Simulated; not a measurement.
# An extra electron or hole in a frame of liquid mixture of pyrrole and H2O from 300 K (156 atoms), part 3 of 4

Does an extra electron or hole in a frame of liquid mixture of pyrrole and H2O from 300 K (156 atoms) stay spread out, or do the atoms trap it?

Kohn-Sham DFT, LDA, PAW (set soft_2), plane waves.

The cell: 60 C, 15 N, 79 H and 2 O. The network of contacts between molecules at the start is that of the classical potential that made the cell. Only the Γ point is sampled, in a cell whose shortest periodic width is 12 Å. The liquid is relaxed first.

So far. Step 3 (Relaxation): The relaxation converged after 57 steps, 8.32 eV below its start, with a largest force component of 0.045 eV/Å. Step 5 (An extra electron, atoms held): An extra electron, atoms held: the energy stands 3.42 eV above that of the reference, with a moment of 1.00 μB.

### 6. An extra electron, atoms relaxed

The atoms now respond to the charge; the energy gained comes from screening by the atoms, from trapping if the charge localises, and from any strain left in the reference.

The input, input.yaml:

```yaml
crystal:
  lattice:
    - [12.12516, 0.0, 0.0]
    - [0.0, 12.12516, 0.0]
    - [0.0, 0.0, 12.12516]
  atoms:
    [... the 156 atom lines of step 4 ...]
total_charge: -1
kpoints:
  mp_grid: { grid: [1, 1, 1] }
hamiltonian:
  xc: lda
scf:
  occupations: { method: fermi_dirac, width: 0.01 }
  lower_state_search: "off"
output:
  forces: true
magnetization:
  spin_polarized: true
  initial_magnetization: 1
relax:
  f_tol: 0.05
  max_steps: 90
```

The run is started by

```console
$ dft run input.yaml --threads 4 --pin off --max-ram 8192MiB --backend cpu --events-out ev --progress --plain --runs-dir out
```

Numbers of over 12 decimals in the logs are rounded to 6 here.

The log of the run:

```text
[...]
Crystal: 156 atoms, lattice volume = 1782.635 Å³
Basis set: ecut = 420 eV, 34889 PW (Γ)
Bands: 360, of which v1, the nominal top of the filled ones, is band 204 counted from 1 (203 counted from 0)
Symmetry: 1 space group operations
[...]
k-points: 1
[...]
Starting moments: Σ|m| = 1 μB on 156 of 156 sites
[...]
SCF iter   1: F=—  HF=-22628.449557 eV  |F-HF|=—  |Δ(HF+E_count)|=         —  Δρ=5.50e-2 (↑5.50e-2 ↓5.49e-2)  dr2=2.81e2  dr2_m=6.63e-2  M=1.000 μB ∫|m|=1.014 μB  β_m=1.00  ethr=3.10e-3  ⟨swp⟩=6.0  Hψ=3306  notcnv=0  defer=103
[...]
SCF iter   2: F=—  HF=-22560.879664 eV  |F-HF|=—  |Δ(HF+E_count)|=         —  Δρ=3.33e-2 (↑3.31e-2 ↓3.33e-2)  dr2=8.81e1  dr2_m=4.53e-2  M=0.083 μB ∫|m|=0.207 μB  β_m=0.30  ethr=3.10e-3  ⟨swp⟩=3.0  Hψ=1263  notcnv=0  defer=288
[...]
SCF iter   9: F=—  HF=-22528.687626 eV  |F-HF|=—  |Δ(HF+E_count)|=   6.41e-3  Δρ=2.87e-4 (↑2.87e-4 ↓2.63e-4)  dr2=7.22e-4  dr2_m=1.12e-3  M=0.983 μB ∫|m|=1.003 μB  β_m=0.30  ethr=6.37e-7  ⟨swp⟩=4.0  Hψ=910  notcnv=0  defer=294
[...]
SCF iter  11: F=—  HF=-22528.696360 eV  |F-HF|=—  |Δ(HF+E_count)|=   4.89e-3  Δρ=9.15e-5 (↑9.15e-5 ↓7.67e-5)  dr2=1.74e-3  dr2_m=1.35e-5  M=0.999 μB ∫|m|=1.031 μB  β_m=0.48  ethr=1.01e-7  ⟨swp⟩=4.0  Hψ=1057  notcnv=0  defer=294
[...]
SCF iter  14: F=-22528.696073 eV  HF=-22528.696073 eV  |F-HF|=3.82e-7  |Δ(HF+E_count)|=   1.26e-7  Δρ=5.41e-6 (↑5.41e-6 ↓4.67e-6)  dr2=1.90e-6  dr2_m=2.70e-7  M=0.999 μB ∫|m|=1.032 μB  β_m=0.46  ethr=5.68e-9  ⟨swp⟩=2.0  Hψ=1400  notcnv=0
SCF iter  15: F=-22528.696074 eV  HF=-22528.696074 eV  |F-HF|=5.85e-8  |Δ(HF+E_count)|=   9.22e-7  Δρ=2.26e-6 (↑2.09e-6 ↓2.26e-6)  dr2=2.72e-7  dr2_m=5.05e-8  M=0.999 μB ∫|m|=1.032 μB  ethr=4.66e-10  ⟨swp⟩=1.0  Hψ=1506  notcnv=0
SCF 1 converged in 15 iterations: F = -22528.696074 eV  dr2 = 2.72e-7
[...]
relax step   1: F+E_penalty+E_count = -22528.69607372 eV  Δ(F+E_penalty+E_count) = +0.000e0 eV  max|allowed force component| = 1.224e-1 eV/Å  Δτ_max = 0.0000 Å  (15 SCF iters, dr2 threshold 6.25e-5 eV, accepted)
[... from here on, the SCF cycles and remarks between the steps are left out ...]
relax step   2: F+E_penalty+E_count = -22528.71308472 eV  Δ(F+E_penalty+E_count) = -1.701e-2 eV  max|allowed force component| = 7.160e-2 eV/Å  Δτ_max = 0.0610 Å  (10 SCF iters, accepted)
relax step   3: F+E_penalty+E_count = -22528.72229583 eV  Δ(F+E_penalty+E_count) = -9.211e-3 eV  max|allowed force component| = 4.033e-2 eV/Å  Δτ_max = 0.0426 Å  (9 SCF iters, accepted)
relax step   4: F+E_penalty+E_count = -22528.73421019 eV  Δ(F+E_penalty+E_count) = -1.191e-2 eV  max|allowed force component| = 8.476e-2 eV/Å  Δτ_max = 0.1013 Å  (10 SCF iters, accepted)
relax step   5: F+E_penalty+E_count = -22528.74512888 eV  Δ(F+E_penalty+E_count) = -1.092e-2 eV  max|allowed force component| = 1.365e-1 eV/Å  Δτ_max = 0.1297 Å  (10 SCF iters, accepted)
relax step   6: F+E_penalty+E_count = -22528.75438782 eV  Δ(F+E_penalty+E_count) = -9.259e-3 eV  max|allowed force component| = 1.596e-1 eV/Å  Δτ_max = 0.0955 Å  (6 SCF iters, dr2 threshold 1.86e-5 eV, accepted)
relax step   7: F+E_penalty+E_count = -22528.76568292 eV  Δ(F+E_penalty+E_count) = -1.130e-2 eV  max|allowed force component| = 2.309e-1 eV/Å  Δτ_max = 0.1314 Å  (6 SCF iters, dr2 threshold 2.55e-5 eV, accepted)
relax step   8: F+E_penalty+E_count = -22528.77627284 eV  Δ(F+E_penalty+E_count) = -1.059e-2 eV  max|allowed force component| = 2.668e-1 eV/Å  Δτ_max = 0.1136 Å  (6 SCF iters, dr2 threshold 5.33e-5 eV, accepted)
relax step   9: F+E_penalty+E_count = -22528.78948502 eV  Δ(F+E_penalty+E_count) = -1.321e-2 eV  max|allowed force component| = 2.988e-1 eV/Å  Δτ_max = 0.1490 Å  (6 SCF iters, dr2 threshold 7.12e-5 eV, accepted)
relax step  10: F+E_penalty+E_count = -22528.80005497 eV  Δ(F+E_penalty+E_count) = -1.057e-2 eV  max|allowed force component| = 2.516e-1 eV/Å  Δτ_max = 0.1056 Å  (6 SCF iters, dr2 threshold 8.93e-5 eV, accepted)
relax step  11: F+E_penalty+E_count = -22528.81234206 eV  Δ(F+E_penalty+E_count) = -1.229e-2 eV  max|allowed force component| = 2.299e-1 eV/Å  Δτ_max = 0.1398 Å  (6 SCF iters, dr2 threshold 4.49e-5 eV, accepted)
relax step  12: F+E_penalty+E_count = -22528.82274775 eV  Δ(F+E_penalty+E_count) = -1.041e-2 eV  max|allowed force component| = 2.408e-1 eV/Å  Δτ_max = 0.1421 Å  (6 SCF iters, dr2 threshold 3.75e-5 eV, accepted)
relax step  13: F+E_penalty+E_count = -22528.83200084 eV  Δ(F+E_penalty+E_count) = -9.253e-3 eV  max|allowed force component| = 2.073e-1 eV/Å  Δτ_max = 0.0948 Å  (6 SCF iters, dr2 threshold 4.84e-5 eV, accepted)
relax step  14: F+E_penalty+E_count = -22528.84505642 eV  Δ(F+E_penalty+E_count) = -1.306e-2 eV  max|allowed force component| = 1.595e-1 eV/Å  Δτ_max = 0.1953 Å  (7 SCF iters, dr2 threshold 3.19e-5 eV, accepted)
relax step  15: F+E_penalty+E_count = -22528.85216041 eV  Δ(F+E_penalty+E_count) = -7.104e-3 eV  max|allowed force component| = 1.887e-1 eV/Å  Δτ_max = 0.1321 Å  (6 SCF iters, dr2 threshold 1.50e-5 eV, accepted)
relax step  16: F+E_penalty+E_count = -22528.86026277 eV  Δ(F+E_penalty+E_count) = -8.102e-3 eV  max|allowed force component| = 1.604e-1 eV/Å  Δτ_max = 0.1020 Å  (6 SCF iters, dr2 threshold 2.11e-5 eV, accepted)
relax step  17: F+E_penalty+E_count = -22528.86759300 eV  Δ(F+E_penalty+E_count) = -7.330e-3 eV  max|allowed force component| = 7.636e-2 eV/Å  Δτ_max = 0.0544 Å  (6 SCF iters, dr2 threshold 1.86e-5 eV, accepted)
relax step  18: F+E_penalty+E_count = -22528.87194230 eV  Δ(F+E_penalty+E_count) = -4.349e-3 eV  max|allowed force component| = 5.644e-2 eV/Å  Δτ_max = 0.0712 Å  (9 SCF iters, accepted)
relax step  19: F+E_penalty+E_count = -22528.87563029 eV  Δ(F+E_penalty+E_count) = -3.688e-3 eV  max|allowed force component| = 4.432e-2 eV/Å  Δτ_max = 0.0773 Å  (9 SCF iters, accepted)
relax step  20: F+E_penalty+E_count = -22528.87917457 eV  Δ(F+E_penalty+E_count) = -3.544e-3 eV  max|allowed force component| = 7.949e-2 eV/Å  Δτ_max = 0.1526 Å  (10 SCF iters, accepted)
relax step  21: F+E_penalty+E_count = -22528.88270855 eV  Δ(F+E_penalty+E_count) = -3.534e-3 eV  max|allowed force component| = 6.637e-2 eV/Å  Δτ_max = 0.0294 Å  (6 SCF iters, dr2 threshold 3.90e-6 eV, accepted)
relax step  22: F+E_penalty+E_count = -22528.88848528 eV  Δ(F+E_penalty+E_count) = -5.777e-3 eV  max|allowed force component| = 6.379e-2 eV/Å  Δτ_max = 0.1219 Å  (7 SCF iters, dr2 threshold 3.07e-6 eV, accepted)
relax step  23: F+E_penalty+E_count = -22528.89131899 eV  Δ(F+E_penalty+E_count) = -2.834e-3 eV  max|allowed force component| = 8.325e-2 eV/Å  Δτ_max = 0.1137 Å  (7 SCF iters, dr2 threshold 2.84e-6 eV, accepted)
relax step  24: F+E_penalty+E_count = -22528.89367844 eV  Δ(F+E_penalty+E_count) = -2.359e-3 eV  max|allowed force component| = 8.593e-2 eV/Å  Δτ_max = 0.0523 Å  (6 SCF iters, dr2 threshold 6.40e-6 eV, accepted)
relax step  25: F+E_penalty+E_count = -22528.89607901 eV  Δ(F+E_penalty+E_count) = -2.401e-3 eV  max|allowed force component| = 5.006e-2 eV/Å  Δτ_max = 0.0846 Å  (7 SCF iters, dr2 threshold 7.38e-6 eV, accepted)
relax step  26: F+E_penalty+E_count = -22528.89815389 eV  Δ(F+E_penalty+E_count) = -2.075e-3 eV  max|allowed force component| = 3.407e-2 eV/Å  Δτ_max = 0.0341 Å  (8 SCF iters, accepted)
relax step  27: F+E_penalty+E_count = -22528.89974879 eV  Δ(F+E_penalty+E_count) = -1.595e-3 eV  max|allowed force component| = 2.841e-2 eV/Å  Δτ_max = 0.0513 Å  (9 SCF iters, accepted)
SCF converged after 9 iterations
Magnetization: 0.9998 μB (203.9999 up, 203.0001 down)
Absolute magnetization: 1.0336 μB (∫|ρ↑−ρ↓|, with the PAW one-centre terms)
[...]
Per-site moments (μB) at R_I (Å): [(0.00304164, 0.450865), (-1.0359571084274488e-5, 0.449668), (0.000770247, 0.449384), (0.000105493, 0.424318), (0.000346901, [...]
Free energy (F): -22528.899749 eV
[...]
Internal energy: -22528.899733 eV  (E = F + TS)
E sigma→0 (E₀):  -22528.899741 eV
Entropy (-TS):   -0.000016 eV (-0.000 meV/atom)
Fermi energy:    3.338490 eV
[...]
Σ components = -22528.899749   (vs F -22528.899749, Δ=0.00e0)
--- Forces (eV/Å), atoms counted from 1 ---
  atom   1  C     -0.00160626     0.01168893     0.00514710
  atom   2  C      0.00221319    -0.01146919    -0.00163665
  atom   3  C     -0.00329967     0.00551147     0.00788786
  atom   4  N      0.00152197    -0.00585724    -0.00487563
[...]
atom 156  H     -0.00205882     0.00081037     0.00143267
  max |Σ_I F_I| component: 6.16e-5 eV/Å
--- Relaxed structure (27 steps of the walk, 27 accepted, 0 SCFs on fresh bases) ---
  F+E_penalty+E_count = -22528.89974879 eV   max|allowed force component| = 2.841e-2 eV/Å
  atoms:
    - { symbol: C, position: [0.389505, 0.187184, 0.944181] }
    - { symbol: C, position: [0.434146, 0.222521, 0.842474] }
    - { symbol: C, position: [0.545132, 0.239626, 0.859136] }
    - { symbol: N, position: [0.567866, 0.216986, 0.966115] }
[...]
- { symbol: H, position: [0.151641, 0.773376, 0.299195] }
```

Wall time 7.5 min (4 threads of Intel Xeon Platinum 8259CL at 2.50GHz (Skylake/Cascade Lake), shared host); peak memory 3.4 GiB.

The relaxation converged after 27 steps, 0.204 eV below its start, with a largest force component of 0.028 eV/Å.

An extra electron, atoms relaxed: the energy stands 3.22 eV above that of the reference, with a moment of 1.00 μB.

### 7. An extra electron, levels at the relaxed geometry

A single point at the new geometry gives levels and spin density.

The input, input.yaml:

```yaml
crystal:
  lattice:
    - [12.12516, 0.0, 0.0]
    - [0.0, 12.12516, 0.0]
    - [0.0, 0.0, 12.12516]
  atoms:
    - { symbol: C, position: [0.3895, 0.18718, 0.94418] }
    - { symbol: C, position: [0.43415, 0.22252, 0.84247] }
    - { symbol: C, position: [0.54513, 0.23963, 0.85914] }
    - { symbol: "N", position: [0.56787, 0.21699, 0.96611] }
    - { symbol: C, position: [0.47513, 0.18448, 0.01917] }
    - { symbol: H, position: [0.30375, 0.16528, 0.96126] }
    [... 144 atom lines left out ...]
    - { symbol: O, position: [0.05452, 0.69358, 0.27783] }
    - { symbol: H, position: [0.01221, 0.70663, 0.20901] }
    - { symbol: H, position: [0.9998, 0.68189, 0.33745] }
    - { symbol: O, position: [0.22044, 0.81698, 0.32142] }
    - { symbol: H, position: [0.25501, 0.8497, 0.25537] }
    - { symbol: H, position: [0.15164, 0.77338, 0.29919] }
total_charge: -1
kpoints:
  mp_grid: { grid: [1, 1, 1] }
hamiltonian:
  xc: lda
scf:
  occupations: { method: fermi_dirac, width: 0.01 }
  lower_state_search: "off"
output:
  forces: true
  stress: true
  populations: true
  dos:
    method: { smearing: { sigma: 0.1 } }
    de: 0.1
    projected: { site_lists: { C: [C], H: [H], "N": ["N"], O: [O] } }
  eigenvalues: true
  write_density: true
  write_potential: true
  volumetric_format: npy
magnetization:
  spin_polarized: true
  initial_magnetization: 1
```

The log of the run:

```text
[...]
Crystal: 156 atoms, lattice volume = 1782.635 Å³
Basis set: ecut = 420 eV, 34889 PW (Γ)
Bands: 360, of which v1, the nominal top of the filled ones, is band 204 counted from 1 (203 counted from 0)
Symmetry: 1 space group operations
[...]
k-points: 1
[... 12 lines on functional and potentials left out ...]
Starting moments: Σ|m| = 1 μB on 156 of 156 sites
[...]
SCF iter   1: F=—  HF=-22628.615918 eV  |F-HF|=—  |Δ(HF+E_count)|=         —  Δρ=5.50e-2 (↑5.50e-2 ↓5.49e-2)  dr2=2.80e2  dr2_m=8.50e-2  M=1.000 μB ∫|m|=1.015 μB  β_m=1.00  ethr=3.10e-3  ⟨swp⟩=6.0  Hψ=3318  notcnv=0  defer=106
[...]
SCF iter  19: F=-22528.899743 eV  HF=-22528.899743 eV  |F-HF|=1.09e-10  |Δ(HF+E_count)|=  7.46e-10  Δρ=1.31e-7 (↑1.27e-7 ↓1.31e-7)  dr2=4.84e-10  dr2_m=2.19e-10  M=1.000 μB ∫|m|=1.033 μB  ethr=1.00e-12  ⟨swp⟩=5.0  Hψ=2834  notcnv=0
SCF 1 converged in 19 iterations: F = -22528.899743 eV  dr2 = 4.84e-10
[...]
SCF converged after 19 iterations
Magnetization: 0.9998 μB (203.9999 up, 203.0001 down)
Absolute magnetization: 1.0336 μB (∫|ρ↑−ρ↓|, with the PAW one-centre terms)
[...]
Per-site moments (μB) at R_I (Å): [(0.00304039, 0.450824), (-1.0605131112478162e-5, 0.449652), (0.00077066, 0.449412), (0.000105317, 0.424300), (0.000346898, 0.449512), [...]
Free energy (F): -22528.899743 eV
[...]
Internal energy: -22528.899727 eV  (E = F + TS)
E sigma→0 (E₀):  -22528.899735 eV
Entropy (-TS):   -0.000016 eV (-0.000 meV/atom)
Fermi energy:    3.338520 eV
[...]
--- Forces (eV/Å), atoms counted from 1 ---
  atom   1  C      0.00500960     0.01383057     0.00339157
  atom   2  C     -0.00106030    -0.01254540     0.00171275
  atom   3  C      0.00048986     0.00664360     0.00262897
  atom   4  N     -0.00347377    -0.00766086    -0.00045589
  atom   5  C      0.00317324    -0.00210905    -0.01098943
  atom   6  H      0.00173117     0.00219175    -0.00045180
  atom   7  H      0.00229801    -0.00247483     0.00011161
  atom   8  H     -0.00676231    -0.00149945     0.00506743
  atom   9  H     -0.00686169     0.00209026    -0.00277577
  atom  10  H     -0.00007873    -0.00025684    -0.00208303
  atom  11  C     -0.00083028     0.00340984    -0.00504674
  atom  12  C      0.00358104    -0.00786135     0.00343116
  atom  13  C     -0.00303618     0.00251212    -0.00029001
  atom  14  N      0.00292692    -0.00546503    -0.00057931
[...]
atom 155  H      0.00393020     0.00074141    -0.00427702
  atom 156  H     -0.00230870     0.00068731     0.00176876
  max |Σ_I F_I| component: 2.13e-5 eV/Å
--- Stress (GPa, compression-positive) ---
       -0.470762      -0.070724       0.016346
       -0.070724      -0.446635      -0.023654
        0.016346      -0.023654      -0.321843
  P = ⅓ Tr σ = -0.4131 GPa (-4.131 kbar)
--- Band table (eV) ---
[...]
--- Löwdin populations: 156 sites ---
  site symbol       q [e]    m [muB]
     0      C      4.2514     0.0127
     1      C      4.2270    -0.0000
     2      C      4.1125     0.0038
[...]
155      H      0.6264     0.0057
  spilling = 0.012300 (of n_electrons = 407.000000)
```

Wall time 58 s (4 threads); peak memory 3.4 GiB; 3.8 min of CPU time.

An extra electron, levels at the relaxed geometry: the energy stands 3.22 eV above that of the reference, with a moment of 1.00 μB.

The levels nearest the highest filled one (over half full), pooled over k-points and spins:

```tsv
level less the highest filled one (eV)	occupation
-3.79	1
-3.73	1
-3.73	1
0	1
0.190	0
0.433	0
0.446	0
0.458	0
```

Spin density in the bc plane at fractional x = 0.213, with atoms of N and H and C and O within 0.2 Å of it.

Ten even steps from '0' (-0.09 × 1e-2 e/Å³) to '9' (1.23 × 1e-2 e/Å³), each cell a mean:
```
3444444332221111100000000000001123
2333333322221111110000000000000112
2222222222211111110000000000121011
1122222222211111111000000111011001
1111111111111000011100000111000000
0111111111100110001110230000000000
0000111110001320001110110000000000
0000000000001110000000000000000000
0000000000000000000000000000000011
0000000000000000000000000000000121
0010000000000000002100000000000110
0010000000000000001000000000000000
0001210000000000000000000000000011
1114410000000000001111111110000001
0001100001111000011111111100000100
1111111111111000000111111000110111
1122222111111000000011111005920111
2222222221111000000001111001101222
3333332222111000001000011111122233
3444433322221100023100001111223333
4444444333222110012200001111122334
4555544433322211001110000111112234
4555554433222111000010000001112234
4455554432222111000000000000111223
```
Columns run along b (12.1 Å), rows up along c (12.1 Å). Atoms in or near the plane, at fractional coordinates: N at (0.67, 0.78), H at (0.59, 0.74), H at (0.57, 0.23), H at (0.65, 0.02), C at (0.10, 0.46), N at (0.98, 0.47), H at (0.92, 0.41), C at (0.51, 0.56), H at (0.36, 0.78), H at (0.56, 0.49), O at (0.82, 0.32).

### 8. Neutral at the geometry of the electron

The neutral cell at the new geometry gives the energy of that geometry without the charge.

The input, input.yaml:

```yaml
crystal:
  lattice:
    - [12.12516, 0.0, 0.0]
    - [0.0, 12.12516, 0.0]
    - [0.0, 0.0, 12.12516]
  atoms:
    [... the 156 atom lines of step 7 ...]
kpoints:
  mp_grid: { grid: [1, 1, 1] }
hamiltonian:
  xc: lda
scf:
  occupations: { method: fixed }
output:
  forces: true
  stress: true
  populations: true
  dos:
    method: { smearing: { sigma: 0.1 } }
    de: 0.1
    projected: { site_lists: { C: [C], H: [H], "N": ["N"], O: [O] } }
  eigenvalues: true
```

The log of the run:

```text
[...]
Crystal: 156 atoms, lattice volume = 1782.635 Å³
Basis set: ecut = 420 eV, 34889 PW (Γ)
Bands: 359, of which v1, the nominal top of the filled ones, is band 203 counted from 1 (202 counted from 0)
Symmetry: 1 space group operations
[...]
k-points: 1
[...]
SCF iter   1: F=—  HF=-22532.911495 eV  |F-HF|=—  |Δ(HF+E_count)|=         —  Δρ=1.08e-2  dr2=2.07e0  ethr=1.77e-3  ⟨swp⟩=5.0  Hψ=1258  notcnv=0  defer=151
[...]
SCF iter  10: F=-22532.209391 eV  HF=-22532.209390 eV  |F-HF|=1.32e-7  |Δ(HF+E_count)|=   1.09e-6  Δρ=1.65e-6  dr2=7.01e-8  ethr=2.46e-11  ⟨swp⟩=20.0  Hψ=2640  notcnv=0
SCF 1 converged in 10 iterations: F = -22532.209391 eV  dr2 = 7.01e-8
[...]
SCF converged after 10 iterations
Free energy (F): -22532.209391 eV
[...]
Internal energy: -22532.209391 eV  (E = F + TS)
E sigma→0 (E₀):  -22532.209391 eV
Fermi energy:    -0.413289 eV
[...]
--- Forces (eV/Å), atoms counted from 1 ---
  atom   1  C     -0.09188089     0.00072547     0.01893442
  atom   2  C     -0.03724437     0.00554343    -0.06826627
  atom   3  C      0.00537080     0.00455246     0.01030624
  atom   4  N     -0.05513582    -0.01489038     0.00111930
  atom   5  C      0.04731511    -0.00917774     0.07548598
  atom   6  H      0.10213874     0.01112286    -0.03786670
  atom   7  H      0.01079534    -0.00311003    -0.00033775
  atom   8  H     -0.04434230    -0.02164786     0.03444610
  atom   9  H     -0.01561859     0.00340055     0.01334485
  atom  10  H      0.03172931    -0.00615050    -0.02674288
  atom  11  C      0.04511872     0.04174817     0.00280173
  atom  12  C     -0.00358097     0.07792623     0.08566809
  atom  13  C     -0.07295306    -0.08310004     0.00664223
  atom  14  N      0.00219214     0.02778257     0.01789971
[...]
atom 155  H      0.05731477    -0.07790442     0.08257019
  atom 156  H     -0.02550302    -0.05318126     0.02244034
  max |Σ_I F_I| component: 1.10e-4 eV/Å
--- Stress (GPa, compression-positive) ---
       -0.413033      -0.068449       0.064461
       -0.068449      -0.344960      -0.037726
        0.064461      -0.037726      -0.213789
  P = ⅓ Tr σ = -0.3239 GPa (-3.239 kbar)
--- Band table (eV) ---
[...]
--- Löwdin populations: 156 sites ---
  site symbol       q [e]
     0      C      4.2488
     1      C      4.2221
     2      C      4.1031
[...]
155      H      0.6210
  spilling = 0.011338 (of n_electrons = 406.000000)
```

Elapsed: 19 s, on 4 threads; peak memory 2 GiB.

Neutral at the geometry of the electron: the energy stands 0.0889 eV below that of the reference.

(Part 3 of 4 ends here.)

[Logs are printed without paths, hosts, clocks, repeated set-up lines and the standing remarks that a program may print on its own settings, such as how far it seeks lower states.]

[Hosts, paths, dates, database ids (printed as entryN), source tags and the programs' standing remarks are cut or masked in the printed files.]
